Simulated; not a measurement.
# How does a perpendicular field change the gap of a stack? 1T-CaCl2 5 layers, AA; honeycomb SiC bilayer, AA'; and others

A field along the normal shifts the electron levels of the layers of a stack against each other, which can narrow the gap. How much does it do so in these stacks?

How it was computed: unnamed code, plane waves with PAW datasets (the program's set soft_2), functional as listed. Cell and atoms are relaxed without field and then held; the field is the one outside the slab, along the direction from the lower to the upper layer, with a dipole correction. It raises electron energies on the upper side; 18 Å of vacuum. The vacuum step is the upper level less the lower, without field. Each gap is the smaller of those found on the symmetry path and on the k-mesh.

What came out:

| stack | functional | outer atoms apart (Å) | vacuum step (eV) | gap, no field (eV) | largest field (V/Å) | gap there (eV) | mean slope (eV per V/Å) |
| --- | --- | --- | --- | --- | --- | --- | --- |
| 1T-CaCl2 5 layers, AA | PBE-D3(BJ) | 25.8 | 0.00 | 5.30 | 0.3 | 3.06 | −7.47 |
| antimonene 3 layers, AA' | PBE-D3(BJ) | 13.0 | 0.00 | 0.70 | 0.4 | 0.29 | −1.01 |
| 1T-SnS2 bilayer, AA | PBE-D3(BJ) | 8.8 | 0.00 | 1.52 | 0.4 | 1.28 | −0.59 |
| puckered GeS 3 layers, AB | PBE-D3(BJ) | 13.3 | 0.00 | 1.29 | 0.4 | 1.13 | −0.39 |
| H-type MoS2 bilayer, AA' | PBE-D3(BJ) | 9.2 | 0.00 | 1.21 | 0.4 | 1.08 | −0.32 |
| honeycomb BAs bilayer, AA' | PBE-D3(BJ) | 4.0 | 0.00 | 0.72 | 0.3 | 0.67 | −0.17 |
| honeycomb SiC bilayer, AA' | PBE-D3(BJ) | 2.3 | 0.00 | 1.81 | 0.3 | 1.81 | 0.00 |

What this shows: The mean slope runs from −7.47 (1T-CaCl2 5 layers, AA) to 0.00 eV per V/Å (honeycomb SiC bilayer, AA'). The gap changes by under 0.02 eV in 1 of 7. Unscreened, electron energies at the outer atoms would part by the field times their distance, 25.8 eV per V/Å for 1T-CaCl2 5 layers, AA; its mean slope is 29 % of that, as the stack screens the field and band edges need not sit on the outer layers.

Caveats: The change need not be linear, and the largest fields differ between rows. Spin-orbit coupling is left out; slopes are formed before rounding. Magnetic stacks, RPBE runs, gaps under 0.3 eV, affinities under 2.5 eV (where a strong field can spill charge into the vacuum) and elements from Hg on are not in this series. The table is a selection: not every member that was run is listed.

Measured cost of this study's runs, whether or not they are used above (PBE-D3(BJ), cutoff 420 eV), on shared hosts:

| run | formula | atoms | k-mesh | hardware | runs | wall time |
| --- | --- | --- | --- | --- | --- | --- |
| cell relaxation | CaCl2 | 15 | 12×12×1 | 4 threads of Arm Neoverse N1 | 1 | 13 min |
| SCF, bands and DOS | CaCl2 | 15 | 12×12×1 | 4 threads of Arm Neoverse N1 | 1 | 2.3 min |
| SCF and bands | CaCl2 | 15 | 12×12×1 | 4 threads of Arm Neoverse N1 | 4 | 2.3 to 2.4 min each |
| cell relaxation | Sb; SnS2 | 6 | 12×12×1 | 4 threads of Arm Neoverse V1 | 2 | 86 s to 2.3 min each |
| SCF, bands and DOS | Sb; SnS2 | 6 | 12×12×1 to 18×18×1 | 4 threads of Arm Neoverse V1 | 2 | 20 to 34 s each |
| SCF and bands | Sb; SnS2 | 6 | 12×12×1 to 18×18×1 | 4 threads of Arm Neoverse V1 | 20 | 20 to 38 s each |
| cell relaxation | GeS | 12 | 8×8×1 | 4 threads of Intel Xeon at 2.50GHz (Skylake/Cascade Lake) | 1 | 9 min |
| SCF, bands and DOS | GeS | 12 | 10×12×1 | 4 threads of Intel Xeon at 2.50GHz (Skylake/Cascade Lake) | 1 | 2.4 min |
| SCF and bands | GeS | 12 | 10×12×1 | 4 threads of Intel Xeon at 2.50GHz (Skylake/Cascade Lake) | 10 | 2.5 to 2.7 min each |
| cell relaxation | MoS2; SiC | 4 to 6 | 12×12×1 | 2 threads of Intel Xeon at 2.50GHz (Skylake/Cascade Lake) | 2 | 98 s to 3.3 min each |
| SCF, bands and DOS | MoS2; SiC | 4 to 6 | 18×18×1 | 2 threads of Intel Xeon at 2.50GHz (Skylake/Cascade Lake) | 2 | 20 to 50 s each |
| SCF and bands | MoS2; SiC | 4 to 6 | 18×18×1 | 2 threads of Intel Xeon at 2.50GHz (Skylake/Cascade Lake) | 14 | 22 to 55 s each |
| cell relaxation | BAs | 4 | 12×12×1 | 2 threads of Arm Neoverse N1 | 1 | 67 s |
| SCF, bands and DOS | BAs | 4 | 18×18×1 | 2 threads of Arm Neoverse N1 | 1 | 25 s |
| SCF and bands | BAs | 4 | 18×18×1 | 2 threads of Arm Neoverse N1 | 4 | 26 to 27 s each |
